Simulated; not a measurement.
# Mg2C (model cell, started as cuprite): phonon inputs changed, part 2 of 2

Aim: a phonon run on Mg2C (model cell, started as cuprite) at the usual settings, then tests of other inputs against it.

DFT PBE, scalar-relativistic, plane waves, PAW.

So far, highest frequency on the path or at a solved wavevector (cm⁻¹): step 2 (phonons on a q mesh) 626.

The structure was built from a prototype and need not be the compound's stable phase.

## (3) Test: spin polarisation on

The change under test: spin polarisation on. A non-magnetic cell should fall back to the same result. Against the base run the input also has no q mesh and Gaussian smearing of 0.05 eV.

The input, input.yaml:

```yaml
crystal:
  lattice:
    - [4.8390002607, 0.0, 0.0]
    - [0.0, 4.8390002607, 0.0]
    - [0.0, 0.0, 4.8390002607]
  atoms:
    - { symbol: C, position: [0.0, 0.0, 0.0], spin: 1.0 }
    - { symbol: C, position: [0.5, 0.5, 0.5] }
    - { symbol: Mg, position: [0.25, 0.25, 0.25] }
    - { symbol: Mg, position: [0.75, 0.75, 0.25] }
    - { symbol: Mg, position: [0.75, 0.25, 0.75] }
    - { symbol: Mg, position: [0.25, 0.75, 0.75] }
kpoints:
  mp_grid: { grid: [6, 6, 6] }
hamiltonian:
  xc: pbe
scf:
  occupations: { method: gaussian, width: 0.05 }
output:
  eigenvalues: true
  populations: true
magnetization:
  spin_polarized: true
phonons:
  method: dfpt
```

Run with:

```console
> dft run input.yaml --threads 8 --pin off --max-ram 14336MiB --backend cpu --events-out ev --progress --plain --runs-dir out
```

Numbers of over 12 decimals in the logs are rounded to 6 here.

Output:

```text
[...]
Crystal: 6 atoms, lattice volume = 113.310 Å³
Basis set: ecut = 420 eV, 2205 PW (Γ), exchange–correlation on 72×72×72 points (8 copies of the dense FFT grid, shifted against one another)
Bands: 31, of which v1, the nominal top of the filled ones, is band 24 counted from 1 (23 counted from 0)
Symmetry: 24 space group operations
[...]
k-points: 20 of 216 (time reversal used)
[...]
Starting moments: Σ|m| = 1 μB on 1 of 6 sites
[...]
SCF 1 converged in 16 iterations: F = -8193.222747 eV  dr2 = 2.87e-12
[...]
Bands: 30, of which v1, the nominal top of the filled ones, is band 24 counted from 1 (23 counted from 0)
Symmetry: 48 space group operations
k-points: 68 of 216 (irreducible under 2 space group operations, time reversal used)
[...]
Stability of the state it starts from, as read at its close in the collinear treatment: not read negative (Ritz values of 1 − χ₀K, real part plus size of imaginary part, from 0.49 to 0.52, by its mixing steps under the symmetry group of the SCF that read it); its run was given moments
[...]
SCF iter   1: F=—  HF=-8193.222746 eV  |F-HF|=—  |Δ(HF+E_count)|=         —  Δρ=7.35e-7 (↑7.35e-7 ↓7.35e-7)  dr2=2.06e-9  dr2_m=0.00e0  M=0.000 μB ∫|m|=0.000 μB  β_m=0.30  ethr=6.30e-8  ⟨swp⟩=3.3  Hψ=13317  notcnv=0
eigensolver tolerance schedule: the retry pair's looser diagonalisation over-reported the residual by 14672.53 of it (diagonalisation noise at 0.42 of the residual, at the tolerance the schedule requests for it); recorded, not acted on — ethr = c·dr2/N_el stays at c = 1.0e-1
[...]
spin=Collinear: Resta preconditioning applied to the charge; magnetization (m = ρ↑ − ρ↓) channel mixes plain (no charge-response kernel on spin).
SCF iter   2: F=—  HF=-8193.222747 eV  |F-HF|=—  |Δ(HF+E_count)|=   5.03e-7  Δρ=3.63e-7 (↑3.63e-7 ↓3.63e-7)  dr2=7.41e-10  dr2_m=0.00e0  M=0.000 μB ∫|m|=0.000 μB  β_m=0.25  ethr=4.29e-12  ⟨swp⟩=3.1  Hψ=4252  notcnv=0
[...]
SCF iter   6: F=-8193.222747 eV  HF=-8193.222747 eV  |F-HF|=7.28e-12  |Δ(HF+E_count)|=    0.00e0  Δρ=4.75e-8 (↑4.75e-8 ↓4.75e-8)  dr2=8.71e-12  dr2_m=0.00e0  M=0.000 μB ∫|m|=0.000 μB  ethr=1.00e-12  ⟨swp⟩=4.0  Hψ=6115  notcnv=0
SCF 2 converged in 6 iterations: F = -8193.222747 eV  dr2 = 8.71e-12
[...]
DFPT response loops at Γ: preconditioner auto → Kerker (q_TF=auto, 2.364 Å⁻¹) (partly filled bands, converged f_vac=0.000); β = 1.00, the filter's whole step (`scf.mixing.beta` (0.30) is not read by the response loops under this deck's `scf.mixing.preconditioner`; to damp them name `kerker` or `kerker_dos`, under which they read `scf.mixing.beta`, and type it under 1.00, their step now; both keys bind the ground state too); Broyden in place of MSR1
SCF converged after 6 iterations
Magnetization: 0.0000 μB (24.0000 up, 24.0000 down)
Absolute magnetization: 0.0000 μB (∫|ρ↑−ρ↓|)
[...]
Per-site moments (μB) at R_I (Å): [(0.0, 0.864331), (0.0, 0.864331), (0.0, 0.864331), (0.0, 0.864331), (0.0, 0.864331), (0.0, 0.864331)]
Free energy (F): -8193.222747 eV
[...]
Internal energy: -8193.222352 eV  (E = F + TS)
E sigma→0 (E₀):  -8193.222549 eV
Entropy (-TS):   -0.000395 eV (-0.066 meV/atom)
Fermi energy:    4.441757 eV
[...]
--- Band table (eV; the first three rows and the last of 136) ---
  k-point 0 ↑: bands = [... 20 lower, 2.7628, 3.7170, 4.4251, 4.4251, 4.4251, 5.2066, 5.2066, 10.8813, ... 2 higher]
  k-point 1 ↑: bands = [... 20 lower, 2.8712, 3.0442, 4.3230, 4.3230, 5.1591, 5.3703, 5.9322, 9.3098, ... 2 higher]
  k-point 2 ↑: bands = [... 20 lower, 3.1739, 3.1739, 4.0260, 4.0260, 5.8619, 6.1109, 6.9724, 7.8326, ... 2 higher]
  k-point 67 ↓: bands = [... 20 lower, 2.2152, 2.2829, 2.2829, 2.2829, 8.3441, 8.3441, 8.3441, 8.3879, ... 2 higher]
--- Phonons (Γ-DFPT): 2 representative perturbations + reference, on 68 of 216 k-points (Σ response iterations 6) ---
  k mesh reduced under 2 symmetry operations, with k and −k counted as one. Each operation leaves every solved perturbation unchanged. A smaller set is not used because it would not reduce the number of displacements times k-points to solve
  ASR residual: 1.507e-4 → 0.000e0 eV/Å²; symmetrization residual: 2.452e-6 eV/Å²
  ASR residual per site (eV/Å²): 1.51e-4 1.51e-4 6.46e-6 6.46e-6 6.46e-6 6.46e-6
[...]
non-analytic LO–TO correction: not included (Born effective charges unavailable; polar crystals: no LO–TO splitting at Γ)
--- Löwdin populations: 6 sites ---
  site symbol       q [e]    m [muB]
     0      C      6.0661     0.0000
     1      C      6.0661     0.0000
     2     Mg      8.7787     0.0000
     3     Mg      8.7787     0.0000
     4     Mg      8.7787     0.0000
     5     Mg      8.7787     0.0000
  spilling = 0.015690 (of n_electrons = 48.000000)
```

Wall time 20 s (8 threads of Arm Neoverse V1, shared host); peak memory 1.4 GiB.

Numbers from this step:

- sum-rule residual before enforcement: 1.51e-4 eV/Å²
- lowest optical zone-centre mode: -54.67 cm⁻¹

Patterns of degenerate modes are one choice out of their space. Modes at Γ, with each element's share of the kinetic energy (negative means imaginary):

```
mode  frequency (cm⁻¹)  symmetry  C %  Mg %
   1             -54.7       T1u   26    74
   2             -54.7       T1u   26    74
   3             -54.7       T1u   26    74
   4               0.0  acoustic   20    80
   5               0.0  acoustic   20    80
   6               0.0  acoustic   20    80
   7             144.1       T2u    0   100
   8             144.1       T2u    0   100
   9             144.1       T2u    0   100
  10             246.2        Eu    0   100
  11             246.2        Eu    0   100
  12             424.0       A2u    0   100
  13             483.9       T2g  100     0
  14             483.9       T2g  100     0
  15             483.9       T2g  100     0
  16             608.3       T1u   55    45
  17             608.3       T1u   55    45
  18             608.3       T1u   55    45
```

Displacements in mode 1 (-54.7 cm⁻¹), the largest set to 1:
```
C1   0.79 -0.76 -0.44
C2   0.79 -0.76 -0.44
Mg3 -0.88  0.39  0.12
Mg4 -0.38  0.89  0.09
Mg5 -0.01 -0.02  1.00
Mg6  0.49 -0.52 -0.78
```

Displacements in mode 14 (483.9 cm⁻¹), the largest set to 1:
```
C1   0.29 -0.29  1.00
C2  -0.29  0.29 -1.00
Mg3  0.00  0.00  0.00
Mg4  0.00  0.00  0.00
Mg5  0.00  0.00  0.00
Mg6  0.00  0.00  0.00
```

With spin polarisation on the modes at Γ move by up to 0.2 cm⁻¹.

## (4) Test: finite displacements in a 5×5×5 supercell

The change under test: finite displacements in a 5×5×5 supercell. Against the base run the input also has a cap on SCF iterations.

The input, input.yaml:

```yaml
crystal:
  lattice:
    - [4.8390002607, 0.0, 0.0]
    - [0.0, 4.8390002607, 0.0]
    - [0.0, 0.0, 4.8390002607]
  atoms:
    - { symbol: C, position: [0.0, 0.0, 0.0] }
    - { symbol: C, position: [0.5, 0.5, 0.5] }
    - { symbol: Mg, position: [0.25, 0.25, 0.25] }
    - { symbol: Mg, position: [0.75, 0.75, 0.25] }
    - { symbol: Mg, position: [0.75, 0.25, 0.75] }
    - { symbol: Mg, position: [0.25, 0.75, 0.75] }
kpoints:
  mp_grid: { grid: [6, 6, 6] }
hamiltonian:
  xc: pbe
scf:
  occupations: { method: methfessel_paxton, width: 0.15 }
  max_iter: 100
output:
  eigenvalues: true
phonons:
  method: fd
  supercell: [5, 5, 5]
  temperatures: { t_max: 1000, t_step: 50 }
  qpath:
    path:
      - [[0.0, 0.0, 0.0], [0.0, 0.5, 0.0], [0.5, 0.5, 0.0], [0.0, 0.0, 0.0], [0.5, 0.5, 0.5], [0.0, 0.5, 0.0]]
      - [[0.5, 0.5, 0.5], [0.5, 0.5, 0.0]]
    npoints: 10
```

Output:

```text
Error: 3 input errors — fix all and re-run
  1. invalid value for `phonons.supercell`: axis 0: the count 5 must divide kpoints.mp_grid.grid dimension 6 — the displaced supercells solve the k-mesh folded onto them, whose points must be the deck's own; the next dimension that the batch's repeats divide is 10
  2. invalid value for `phonons.supercell`: axis 1: the count 5 must divide kpoints.mp_grid.grid dimension 6 — the displaced supercells solve the k-mesh folded onto them, whose points must be the deck's own; the next dimension that the batch's repeats divide is 10
  3. invalid value for `phonons.supercell`: axis 2: the count 5 must divide kpoints.mp_grid.grid dimension 6 — the displaced supercells solve the k-mesh folded onto them, whose points must be the deck's own; the next dimension that the batch's repeats divide is 10
```

Elapsed: 0.01 s, on 8 threads; peak memory 0.14 GiB.

The input was rejected at the start.

The program's message: “Error: 3 input errors — fix all and re-run
  1. invalid value for `phonons.supercell`: axis 0: the count 5 must divide kpoints.mp_grid.grid dimension 6 — the displaced supercells solve the k-mesh fold …”

The fault put into the input: a supercell that doesn't divide the k mesh.

## (5) Results

```json
{
 "highest optical mode at the zone centre (no LO-TO term), base": "608 cm⁻¹",
 "lowest optical zone-centre mode, base": "-54.6 cm⁻¹",
 "highest optical mode at the zone centre (no LO-TO term), spin polarisation on": "608 cm⁻¹",
 "lowest optical zone-centre mode, spin polarisation on": "-54.7 cm⁻¹"
}
```

In words: With spin polarisation on the modes at Γ move by up to 0.2 cm⁻¹. With finite displacements in a 5×5×5 supercell the run was refused at the start: a supercell that doesn't divide the k mesh. The base run itself has imaginary modes: it ran to its end, but the structure is not a minimum. With no gap, or one that is small against the smearing, the frequencies hang on the k mesh and the smearing, most of all near Kohn anomalies. The starting cell was built on a prototype and not taken from a measurement, so the phase need not exist. These are harmonic frequencies at zero temperature: anharmonic shifts, linewidths and thermal expansion are left out.

[Logs are printed without paths, hosts, clocks, repeated set-up lines and the standing remarks that a program may print on its own settings, such as how far it seeks lower states.]

[Hosts, paths, dates, database ids (printed as entryN), source tags and the programs' standing remarks are cut or masked in the printed files.]
